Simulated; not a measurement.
## Work function of V(110): what the settings cost and change

The cell holds 7 atoms: 7 V. Cell: a = 2.615 Å, b = 2.615 Å, c = 30.813 Å, α = 90.0°, β = 90.0°, γ = 70.5°. Vacuum lies along c.

| Property | Result |
| --- | --- |
| method | plane-wave DFT, PBE, built-in PAW (and 7 further levels or steps) |
| program | unnamed code |
| settings of one run | metal V, face 110, setting PBE, built-in PAW (420 eV) |
| cost | 10 runs, 79 min in all on 2 threads of Arm Neoverse N1, shared host (the runs of this entry) |
| notes | The program’s warnings: xc potential rough in thin density. The ladder’s slabs use the tabulated experimental lattice constant (two decimals; a low-temperature value for the alkali metals). The main runs have no spin polarisation; a magnetic state could lie lower and would change these results. |
| work function, PBE, built-in PAW (420 eV) | 4.775 eV |
| work function, LDA, built-in PAW (420 eV) | 4.994 eV |
| work function, RPBE, built-in PAW (420 eV) | 4.653 eV |
| work function, r2SCAN, built-in PAW (500 eV) | 4.891 eV |
| work function, LDA, norm-conserving (1143 eV) | 4.995 eV |
| work function, PBE, all layers relaxed | 4.685 eV |

PBE on the default files gives 4.78 eV, and the settings tried spread the value from 4.65 to 5.00 eV. At one geometry LDA lies 0.22 eV above PBE.

[Hosts, paths, dates, database ids (printed as entryN), source tags and the programs' standing remarks are cut or masked in the printed files.]

[Maps of the electrostatic potential energy from the program leave out the sawtooth potential of an applied field or a dipole correction, so their vacuum need not be flat; planar profiles and work functions include it.]
